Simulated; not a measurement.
**CdO (model cell, started as NiAs type): from the cell to its phonons**

Aim: the vibrations of CdO (model cell, started as NiAs type), their spectra, and whether the structure is stable.

Calculated with an electronic-structure code; DFT PBEsol, scalar-relativistic, plane waves, PAW; PAW set soft_1.

The structure was built from a prototype and need not be the compound's stable phase.

## 1. Set-up

It takes space group P6_3/mmc (No. 194, hexagonal). The conventional cell has a = 3.224 Å, b = 3.224 Å, c = 5.158 Å, α = 90.00°, β = 90.00°, γ = 120.00°. Cd has 6 O at 2.26 Å nearest. O has 6 Cd at 2.26 Å nearest. Farther neighbours and most contacts between anions are not listed.

## 2. Rough relaxation

The start is far from rest, so a relaxation with loose tolerances brings it close first.

Contents of input.yaml:

```yaml
crystal:
  lattice:
    - [3.2237, 0.0, 0.0]
    - [-1.61185, 2.79181, 0.0]
    - [0.0, 0.0, 5.15792]
  atoms:
    - { symbol: Cd, position: [0.0, 0.0, 0.0] }
    - { symbol: Cd, position: [0.0, 0.0, 0.5] }
    - { symbol: O, position: [0.333333, 0.666667, 0.25] }
    - { symbol: O, position: [0.666667, 0.333333, 0.75] }
kpoints:
  mp_grid: { grid: [9, 9, 4] }
hamiltonian:
  xc: pbesol
  pseudopotentials: { kind: paw, paw: { folder: soft_1 }, xc_functional: pbe }
scf:
  occupations: { method: gaussian, width: 0.1 }
output:
  forces: true
  stress: true
  eigenvalues: true
relax:
  adjacent_minimum: "off"
  f_tol: 0.05
  max_steps: 80
  cell: { stress_tol: 0.5 }
```

Started as:

```
$ dft run input.yaml --threads 4 --pin off --max-ram 10240MiB --backend cpu --events-out ev --progress --plain --runs-dir out
```

Numbers of over 12 decimals in the logs are rounded to 6 here.

The program printed:

```text
[...]
F+E_penalty+E_count = -17488.73339868 eV   max|allowed force component| = 1.295e-16 eV/Å   (the final SCF, on the basis selected at the relaxed cell)
  cell:  # Å, volume = 52.3680 Å³
    - [3.253609, 0, 0]
    - [-1.626805, 2.817708, 0]
    - [0, 0, 5.712215]
  atoms:
    - { symbol: Cd, position: [0, 0, 0] }
    - { symbol: Cd, position: [0, 0, 0.5] }
    - { symbol: O, position: [0.333333, 0.666667, 0.25] }
    - { symbol: O, position: [0.666667, 0.333333, 0.750000] }
[key lines of the parts left out:]
SCF converged after 4 iterations
Free energy (F): -17488.733399 eV
Fermi energy:    12.395478 eV
P = ⅓ Tr σ = 0.1058 GPa (1.058 kbar)
```

Elapsed: 5.7 s, on 4 threads of Arm Neoverse V1, shared host; peak memory 0.37 GiB; 20 s of CPU time.

Relaxation path:

```csv
step,energy less that of the first step (eV),largest force component (eV/Å),pressure (GPa),volume (Å³)
1,0.0000,0.0000,25.81,46.42
2,-0.4886,0.0000,7.66,50.22
3,-0.5925,0.0000,1.89,51.58
4,-0.5961,0.0000,0.14,52.10
5*,-0.6278,0.0000,0.96,52.10
6,-0.6290,0.0000,0.11,52.37
7*,-0.6296,0.0000,0.11,52.37
```

Relaxation steps marked * repeat the geometry before them on a plane-wave basis chosen anew for their cell, so energy and pressure can jump there.

Forces are held to the 24 operations that the run works with; a distortion that breaks them can't arise in this run.

```
conventional cell, symmetrised  before  after   change
                         a (Å)   3.224  3.254   +0.9 %
                         b (Å)   3.224  3.254   +0.9 %
                         c (Å)   5.158  5.712  +10.7 %
              volume (Å³/atom)   11.61  13.09  +12.8 %
```

The relaxed structure:

```cif
data_structure
_symmetry_space_group_name_H-M 'P 1'
_symmetry_Int_Tables_number 1
_cell_length_a 3.2536
_cell_length_b 3.2536
_cell_length_c 5.7122
_cell_angle_alpha 90.000
_cell_angle_beta 90.000
_cell_angle_gamma 120.000
_cell_volume 52.37
loop_
_atom_site_label
_atom_site_type_symbol
_atom_site_fract_x
_atom_site_fract_y
_atom_site_fract_z
_atom_site_occupancy
Cd1 Cd 0.00000 0.00000 0.00000 1
Cd2 Cd 0.00000 0.00000 0.50000 1
O3 O 0.33333 0.66667 0.25000 1
O4 O 0.66667 0.33333 0.75000 1
```

Numbers from this step:

```
pressure          : 0.1058 GPa
volume per atom   : 13.09 Å³
gap on the k-mesh : 0 eV
```

In this step the volume went from 11.61 to 13.09 Å³/atom.

## 3. Bringing the structure to rest

Harmonic phonons are second derivatives at a point where the forces vanish, and they are wanted at zero stress, so atoms and cell are relaxed first.

Contents of input.yaml:

```yaml
crystal:
  lattice:
    - [3.2536094107, 0.0, 0.0]
    - [-1.6268047053, 2.8177084036, 0.0]
    - [0.0, 0.0, 5.7122147289]
  atoms:
    - { symbol: Cd, position: [0.0, 0.0, 0.0] }
    - { symbol: Cd, position: [0.0, 0.0, 0.5] }
    - { symbol: O, position: [0.3333333333, 0.6666666667, 0.25] }
    - { symbol: O, position: [0.6666666667, 0.3333333333, 0.75] }
kpoints:
  mp_grid: { grid: [15, 15, 8] }
hamiltonian:
  xc: pbesol
  pseudopotentials: { kind: paw, paw: { folder: soft_1 }, xc_functional: pbe }
scf:
  occupations: { method: gaussian, width: 0.1 }
output:
  forces: true
  stress: true
  eigenvalues: true
  write_density: true
  write_potential: true
  elf: true
  volumetric_format: npy
relax:
  adjacent_minimum: "off"
  f_tol: 0.005
  max_steps: 80
  cell: { stress_tol: 0.05 }
```

The program printed:

```text
[...]
Crystal: 4 atoms, lattice volume = 52.368 Å³
Basis set: ecut = 420 eV, 1051 PW (Γ), exchange–correlation on 48×48×80 points (8 copies of the dense FFT grid, shifted against one another)
Bands: 32, of which v1, the nominal top of the filled ones, is band 26 counted from 1 (25 counted from 0)
Symmetry: 24 space group operations
[...]
k-points: 135 of 1800
[...]
SCF iter   1: F=—  HF=-17489.710594 eV  |F-HF|=—  |Δ(HF+E_count)|=         —  Δρ=9.81e-2  dr2=3.75e0  ethr=3.10e-3  ⟨swp⟩=4.8  Hψ=15141  notcnv=0  defer=5
[...]
SCF iter   8: F=-17488.731838 eV  HF=-17488.731838 eV  |F-HF|=4.51e-10  |Δ(HF+E_count)|=   1.00e-7  Δρ=2.28e-6  dr2=3.10e-9  ethr=1.92e-10  ⟨swp⟩=12.0  Hψ=25776  notcnv=0
SCF 1 converged in 8 iterations: F = -17488.731838 eV  dr2 = 3.10e-9
[...]
relax step   1: F+E_penalty+E_count = -17488.73183846 eV  Δ(F+E_penalty+E_count) = +0.000e0 eV  max|allowed force component| = 4.626e-17 eV/Å  Δτ_max = 0.0000 Å  P = +0.117 GPa  Ω = 52.368 Å³  (8 SCF iters, dr2 threshold 1.00e-7 eV, accepted)
Crystal: 4 atoms, lattice volume = 52.409 Å³
[...]
SCF iter   4: F=-17488.731782 eV  HF=-17488.731782 eV  |F-HF|=1.83e-9  |Δ(HF+E_count)|=   2.70e-8  Δρ=6.02e-6  dr2=1.85e-8  ethr=2.46e-10  ⟨swp⟩=7.2  Hψ=22216  notcnv=0
SCF 2 converged in 4 iterations: F = -17488.731782 eV  dr2 = 1.85e-8
relax step   2: F+E_penalty+E_count = -17488.73178235 eV  Δ(F+E_penalty+E_count) = +5.610e-5 eV  max|allowed force component| = 1.295e-16 eV/Å  Δτ_max = 0.0000 Å  P = -0.023 GPa  Ω = 52.409 Å³  energy of the carried Pulay correction = -8.056e-5 eV  (4 SCF iters, dr2 threshold 1.28e-7 eV, accepted)
Crystal: 4 atoms, lattice volume = 52.405 Å³
[...]
SCF iter   3: F=-17488.731794 eV  HF=-17488.731794 eV  |F-HF|=8.13e-9  |Δ(HF+E_count)|=   6.61e-9  Δρ=6.37e-6  dr2=1.34e-8  ethr=2.71e-11  ⟨swp⟩=4.7  Hψ=22402  notcnv=0
SCF 3 converged in 3 iterations: F = -17488.731794 eV  dr2 = 1.34e-8
relax step   3: F+E_penalty+E_count = -17488.73179368 eV  Δ(F+E_penalty+E_count) = -1.133e-5 eV  max|allowed force component| = 1.272e-16 eV/Å  Δτ_max = 0.0000 Å  P = -0.002 GPa  Ω = 52.405 Å³  energy of the carried Pulay correction = -7.346e-5 eV  (3 SCF iters, dr2 threshold 1.41e-8 eV, accepted)
[...]
SCF iter   4: F=-17488.731881 eV  HF=-17488.731881 eV  |F-HF|=7.28e-12  |Δ(HF+E_count)|=  4.40e-10  Δρ=2.46e-7  dr2=2.83e-11  ethr=1.00e-12  ⟨swp⟩=3.7  Hψ=19665  notcnv=0
SCF 4 converged in 4 iterations: F = -17488.731881 eV  dr2 = 2.83e-11
relax step   4: F+E_penalty+E_count = -17488.73188053 eV  Δ(F+E_penalty+E_count) = -8.685e-5 eV  max|allowed force component| = 1.665e-16 eV/Å  Δτ_max = 0.0000 Å  P = +0.000 GPa  Ω = 52.405 Å³  stress off target by 3.17e-3 GPa  SCF on the basis re-selected at this cell (its energy is not comparable with the rows above)  (4 SCF iters)
[...]
SCF converged after 4 iterations
Free energy (F): -17488.731881 eV
[...]
Internal energy: -17488.730766 eV  (E = F + TS)
E sigma→0 (E₀):  -17488.731323 eV
Entropy (-TS):   -0.001114 eV (-0.279 meV/atom)
Fermi energy:    12.346331 eV
[...]
--- Stress (GPa, compression-positive) ---
       -0.001462       0.000000       0.000000
       -0.000000      -0.001462       0.000000
        0.000000       0.000000       0.003168
  P = ⅓ Tr σ = 0.0001 GPa (0.001 kbar)
--- Band table (eV; the first three rows and the last of 135) ---
  k-point 0: bands = [... 22 lower, 11.1054, 11.1054, 11.6481, 12.3066, 12.3066, 16.8406, 18.9649, 25.1261, ... 2 higher]
  k-point 1: bands = [... 22 lower, 11.1595, 11.1595, 12.1623, 12.2669, 12.2669, 16.6293, 19.2291, 25.2153, ... 2 higher]
  k-point 2: bands = [... 22 lower, 11.3088, 11.3088, 12.1521, 12.1521, 12.9946, 16.1231, 19.8885, 24.4868, ... 2 higher]
  k-point 134: bands = [... 22 lower, 9.3994, 9.3994, 12.0372, 12.0372, 18.4540, 18.4540, 19.1122, 19.1122, ... 2 higher]
--- Relaxed structure (3 steps of the walk, 3 accepted, 1 SCFs on fresh bases) ---
[...]
cell:  # Å, volume = 52.4052 Å³
    - [3.253457, -2.886617344726927e-11, 0.0]
    - [-1.626729, 2.817576, 0.0]
    - [0.0, 0.0, 5.716805]
  atoms:
    - { symbol: Cd, position: [0, 0, 0] }
    - { symbol: Cd, position: [0, 0, 0.500000] }
    - { symbol: O, position: [0.333333, 0.666667, 0.250000] }
    - { symbol: O, position: [0.666667, 0.333333, 0.750000] }
```

Wall time 10 s (4 threads); peak memory 0.47 GiB; 39 s of CPU time.

Little changed from the start: no atom moved by 0.005 Å and no cell edge by 0.1 %.

This step gave:

```
pressure        : 8.09e-5 GPa
volume per atom : 13.10 Å³
```

Electrostatic potential energy in the ac plane at fractional y = 1.000, with atoms of Cd within 0.2 Å of it. With pseudopotentials it is smooth inside the atoms' cores, unlike the true potential.

Values in eV, 24 rows by 14 columns, each cell a mean:
```
-20 -19 -14  -9   1  11  14  15  14   9  -2 -10 -15 -20
-16 -14 -11  -5   5  13  15  16  15  12   3  -6 -12 -15
-11  -9  -5   2  10  14  16  16  16  14   9   1  -6 -10
 -2   0   4  10  14  16  16  16  16  15  13   9   4  -1
  9  10  12  14  15  16  16  16  16  16  15  13  11   9
 12  12  13  15  16  16  16  16  16  16  16  15  13  12
  9  10  12  14  16  16  16  16  16  16  15  14  12  10
  0   2   6  11  14  16  16  16  16  16  14  10   5   1
 -9  -8  -4   4  11  15  16  16  16  14  10   2  -5  -8
-15 -14 -10  -5   6  13  15  16  15  12   4  -6 -11 -14
-21 -18 -14  -9   1  11  14  15  14  10  -1 -10 -15 -19
-21 -20 -15 -10  -1  10  14  15  14   9  -3 -11 -16 -20
-21 -19 -14  -9   0  11  14  15  14   9  -2 -10 -15 -19
-17 -15 -11  -6   5  13  15  16  15  11   3  -7 -12 -15
-11  -9  -6   2  10  14  16  16  16  14   9   1  -6 -10
 -2   0   5  10  14  16  16  16  16  15  13   9   4   0
  8  10  12  14  15  16  16  16  16  16  15  13  11   9
 12  12  13  15  16  16  16  16  16  16  16  15  13  12
 10  11  12  14  16  16  16  16  16  16  15  14  12  11
  0   2   6  11  14  16  16  16  16  15  14  10   5   1
-10  -8  -4   3  11  15  16  16  16  14  10   2  -5  -9
-15 -14 -10  -5   6  13  15  16  15  12   4  -6 -11 -14
-20 -18 -14  -9   1  11  14  15  14  10  -1 -10 -15 -19
-21 -20 -16 -10  -1  10  14  15  14   9  -3 -11 -16 -20
```
Columns run along a (3.3 Å; values clipped at the 3rd and 97th percentile), rows up along c (5.7 Å). Atoms in or near the plane, at fractional coordinates: Cd at (0.00, 0.00), Cd at (0.00, 0.50).

ELF in the ac plane at fractional y = 1.000, with atoms of Cd within 0.2 Å of it. It is the smooth field of the valence electrons, not physical close to the nuclei.

Ten even steps from '_' (0.07) to '@' (0.97):
```
@@%%**==::..____________..::==**%%
##**==--::..____________..::--==**
==----::..______....______..::----
::::::..______..::::..______..::::
......______..--====--..______....
__________..--==++++==--..________
__________::--++++**++--::________
__________..--++++++++--..________
..________..::==++++==::..________
::::....____..::----::..____....::
----::::..____........____..::::--
++==----::________________::----==
%%##++--::..____________..::--++##
@@@@##==--..____________..--==##@@
@@@@##==--..____________..--==##@@
%%##++--::..____________..::--++##
++==----::________________::----==
----::::..____........____..::::--
::::....____..::----::..____....::
..________..::==++++==::..________
__________..--++++++++--..________
__________::--++**++++--::________
__________..--==++++==--..________
......______..--====--..______....
::::::..______..::::..______..::::
==----::..______....______..::----
##**==--::..____________..::--==**
@@%%**==::..____________..::==**%%
@@@@##==--..____________..--==##@@
```
Columns run along a (3.3 Å), rows up along c (5.7 Å). Atoms in or near the plane, at fractional coordinates: Cd at (0.00, 0.00), Cd at (0.00, 0.50).

Valence density in the ac plane at fractional y = 1.000, with atoms of Cd within 0.2 Å of it. It is the smooth field of the valence electrons, not physical close to the nuclei.

Ten even steps from '0' (0 e/Å³) to '9' (27 e/Å³):
```
87420000000000247
54210000000000124
21100000000000011
00000000000000000
00000000000000000
00000000000000000
00000000000000000
00000000000000000
00000000000000000
00000000000000000
11000000000000001
33100000000000013
65310000000000135
98520000000000258
98520000000000258
65310000000000135
33100000000000013
11000000000000001
00000000000000000
00000000000000000
00000000000000000
00000000000000000
00000000000000000
00000000000000000
00000000000000000
21100000000000011
54210000000000124
87420000000000247
98520000000000258
```
Columns run along a (3.3 Å), rows up along c (5.7 Å). Atoms in or near the plane, at fractional coordinates: Cd at (0.00, 0.00), Cd at (0.00, 0.50).

In this step the volume went from 13.09 to 13.10 Å³/atom.

## 4. Tight relaxation

Phonons need a cell at rest on their own settings, so the relaxation is repeated with tight tolerances on forces and stress, using the mesh and the filling of the phonon run that follows.

input.yaml, the sections that differ from step 3:

```yaml
crystal:
  lattice:
    - [3.2534570767, 0.0, 0.0]
    - [-1.6267285383, 2.8175764786, 0.0]
    - [0.0, 0.0, 5.7168050746]
  atoms:
    - { symbol: Cd, position: [0.0, 0.0, 0.0] }
    - { symbol: Cd, position: [0.0, 0.0, 0.5] }
    - { symbol: O, position: [0.3333333333, 0.6666666667, 0.25] }
    - { symbol: O, position: [0.6666666667, 0.3333333333, 0.75] }
scf:
  occupations: { method: methfessel_paxton, width: 0.2 }
output:
  forces: true
  stress: true
  eigenvalues: true
relax:
  adjacent_minimum: "off"
  f_tol: 0.001
  max_steps: 60
  cell: { stress_tol: 0.01 }
# kpoints, hamiltonian: as in step 3
```

The program printed:

```text
[...]
Crystal: 4 atoms, lattice volume = 52.405 Å³
Basis set: ecut = 420 eV, 1051 PW (Γ), exchange–correlation on 48×48×80 points (8 copies of the dense FFT grid, shifted against one another)
Bands: 32, of which v1, the nominal top of the filled ones, is band 26 counted from 1 (25 counted from 0)
Symmetry: 24 space group operations
[...]
k-points: 135 of 1800
[...]
--- Relaxed structure (3 steps of the walk, 3 accepted, 1 SCFs on fresh bases) ---
[...]
cell:  # Å, volume = 52.3954 Å³
    - [3.252977, -2.8863196189791636e-11, 0.0]
    - [-1.626488, 2.817160, 0.0]
    - [0.0, 0.0, 5.717431]
  atoms:
    - { symbol: Cd, position: [0, 0, 0] }
    - { symbol: Cd, position: [0, 0, 0.5] }
    - { symbol: O, position: [0.333333, 0.666667, 0.25] }
    - { symbol: O, position: [0.666667, 0.333333, 0.75] }
[key lines of the parts left out:]
SCF converged after 5 iterations
Free energy (F): -17488.729422 eV
Fermi energy:    12.301376 eV
P = ⅓ Tr σ = -0.0012 GPa (-0.012 kbar)
```

Wall time 10 s (4 threads); peak memory 0.47 GiB; 39 s of CPU time.

Little changed from the start: no atom moved by 0.005 Å and no cell edge by 0.1 %.

This step gave:

- pressure: -0.001205 GPa

The forces vanish by symmetry and the pressure is -0.001 GPa, within the tolerances set. The cell now holds 13.10 Å³/atom.

## 5. Zone-centre response

The zone centre comes first: it holds the modes that light can see, as far as symmetry allows. No field response is asked, since the mesh shows no gap.

input.yaml, the sections that differ from step 4:

```yaml
crystal:
  lattice:
    - [3.2529767387, 0.0, 0.0]
    - [-1.6264883693, 2.8171604937, 0.0]
    - [0.0, 0.0, 5.7174310197]
  atoms:
    - { symbol: Cd, position: [0.0, 0.0, 0.0] }
    - { symbol: Cd, position: [0.0, 0.0, 0.5] }
    - { symbol: O, position: [0.3333333333, 0.6666666667, 0.25] }
    - { symbol: O, position: [0.6666666667, 0.3333333333, 0.75] }
output:
  eigenvalues: true
phonons:
  method: dfpt
# kpoints, hamiltonian, scf: as in step 4
# relax: removed
```

The program printed:

```text
[...]
Crystal: 4 atoms, lattice volume = 52.395 Å³
Basis set: ecut = 420 eV, 1051 PW (Γ), exchange–correlation on 48×48×80 points (8 copies of the dense FFT grid, shifted against one another)
Bands: 32, of which v1, the nominal top of the filled ones, is band 26 counted from 1 (25 counted from 0)
Symmetry: 24 space group operations
k-points: 488 of 1800 (irreducible under 2 space group operations, time reversal used)
[...]
SCF iter   1: F=—  HF=-17489.709663 eV  |F-HF|=—  |Δ(HF+E_count)|=         —  Δρ=9.82e-2  dr2=3.76e0  ethr=3.10e-3  ⟨swp⟩=4.4  Hψ=53883  notcnv=0
[...]
SCF iter  11: F=-17488.729422 eV  HF=-17488.729422 eV  |F-HF|=0.00e0  |Δ(HF+E_count)|=  3.64e-12  S|Δr|=    0.00e0  Δρ=1.06e-7  dr2=6.01e-12  ethr=1.00e-12  ⟨swp⟩=10.0  Hψ=76016  notcnv=0
SCF 1 converged in 11 iterations: F = -17488.729422 eV  dr2 = 6.01e-12
[...]
DFPT response loops at Γ: preconditioner auto → Kerker (q_TF=auto, 2.725 Å⁻¹) (partly filled bands, converged f_vac=0.019); β = 1.00, the filter's whole step (`scf.mixing.beta` (0.50) is not read by the response loops under this deck's `scf.mixing.preconditioner`; to damp them name `kerker` or `kerker_dos`, under which they read `scf.mixing.beta`, and type it under 1.00, their step now; both keys bind the ground state too); Broyden in place of MSR1
SCF converged after 11 iterations
[...]
Free energy (F): -17488.729422 eV
[...]
Internal energy: -17488.736059 eV  (E = F + TS)
E sigma→0 (E₀):  -17488.731081 eV
Entropy (-TS):   0.006637 eV (1.659 meV/atom)
Fermi energy:    12.301375 eV
[...]
--- Band table (eV; the first three rows and the last of 488) ---
  k-point 0: bands = [... 22 lower, 11.1082, 11.1082, 11.6520, 12.3096, 12.3096, 16.8456, 18.9684, 25.1338, ... 2 higher]
  k-point 1: bands = [... 22 lower, 11.1623, 11.1623, 12.1661, 12.2699, 12.2699, 16.6342, 19.2327, 25.2229, ... 2 higher]
  k-point 2: bands = [... 22 lower, 11.3116, 11.3116, 12.1551, 12.1551, 12.9985, 16.1278, 19.8919, 24.4890, ... 2 higher]
  k-point 487: bands = [... 22 lower, 9.6408, 10.6869, 11.0708, 11.7417, 16.9214, 18.0294, 20.0366, 21.2171, ... 2 higher]
--- Phonons (Γ-DFPT): 4 representative perturbations + reference, on 488 of 1800 k-points (Σ response iterations 16) ---
  k mesh reduced under 2 symmetry operations, with k and −k counted as one. Each operation leaves every solved perturbation unchanged. A smaller set is not used because it would not reduce the number of displacements times k-points to solve
  ASR residual: 5.681e-5 → 0.000e0 eV/Å²; symmetrization residual: 1.903e-6 eV/Å²
  ASR residual per site (eV/Å²): 5.68e-5 5.68e-5 1.82e-5 1.82e-5
  Γ frequencies (cm⁻¹): 0.00 0.00 0.00 58.84 58.84 214.24 214.24 228.96 247.75 247.75 250.49 424.84
  non-analytic LO–TO correction: not included (Born effective charges unavailable; polar crystals: no LO–TO splitting at Γ)
```

The job ended after 100 s (4 threads; peak memory 2.3 GiB; 6.3 min of CPU time).

In the SCF lines HF is the Harris–Foulkes energy and dr2 the Hartree energy of the density residual, in eV; the loop may stop once dr2 is under the threshold and the program's other checks hold. Hψ counts applications of the Hamiltonian.

Numbers from this step:

| Quantity | Value |
| --- | --- |
| sum-rule residual before enforcement | 5.68e-5 eV/Å² |
| point group | 6/mmm |
| highest optical mode at the zone centre (no LO-TO term) | 424.8 cm⁻¹ |
| lowest optical zone-centre mode | 58.84 cm⁻¹ |

Patterns of degenerate modes are one choice out of their space. The modes at Γ (shares of kinetic energy by element, %):

| mode | frequency (cm⁻¹) | symmetry | Cd % | O % |
| --- | --- | --- | --- | --- |
| 1 | 0.0 | acoustic | 88 | 12 |
| 2 | 0.0 | acoustic | 88 | 12 |
| 3 | 0.0 | acoustic | 88 | 12 |
| 4 | 58.8 | E2u | 100 | 0 |
| 5 | 58.8 | E2u | 100 | 0 |
| 6 | 214.2 | E2g | 0 | 100 |
| 7 | 214.2 | E2g | 0 | 100 |
| 8 | 229.0 | B2u | 100 | 0 |
| 9 | 247.8 | E1u | 12 | 88 |
| 10 | 247.8 | E1u | 12 | 88 |
| 11 | 250.5 | A2u | 12 | 88 |
| 12 | 424.8 | B1g | 0 | 100 |

Displacements in mode 5 (58.8 cm⁻¹), the largest set to 1:
```
Cd1  1.00  0.00  0.00
Cd2 -1.00  0.00  0.00
O3   0.00  0.00  0.00
O4   0.00  0.00  0.00
```

Displacements in mode 9 (247.8 cm⁻¹), the largest set to 1:
```
Cd1 -0.14  0.00  0.00
Cd2 -0.14  0.00  0.00
O3   1.00  0.00  0.00
O4   1.00  0.00  0.00
```

Before it was imposed, the acoustic sum rule was missed by 5.7e-5 eV/Å². Small misses are needed for a sound result but don't prove that mesh and cutoff are converged. The lowest optical mode is real, 58.8 cm⁻¹.

(Continued in part 2 of 2.)

[Logs are printed without paths, hosts, clocks, repeated set-up lines and the standing remarks that a program may print on its own settings, such as how far it seeks lower states.]

[Hosts, paths, dates, database ids (printed as entryN), source tags and the programs' standing remarks are cut or masked in the printed files.]
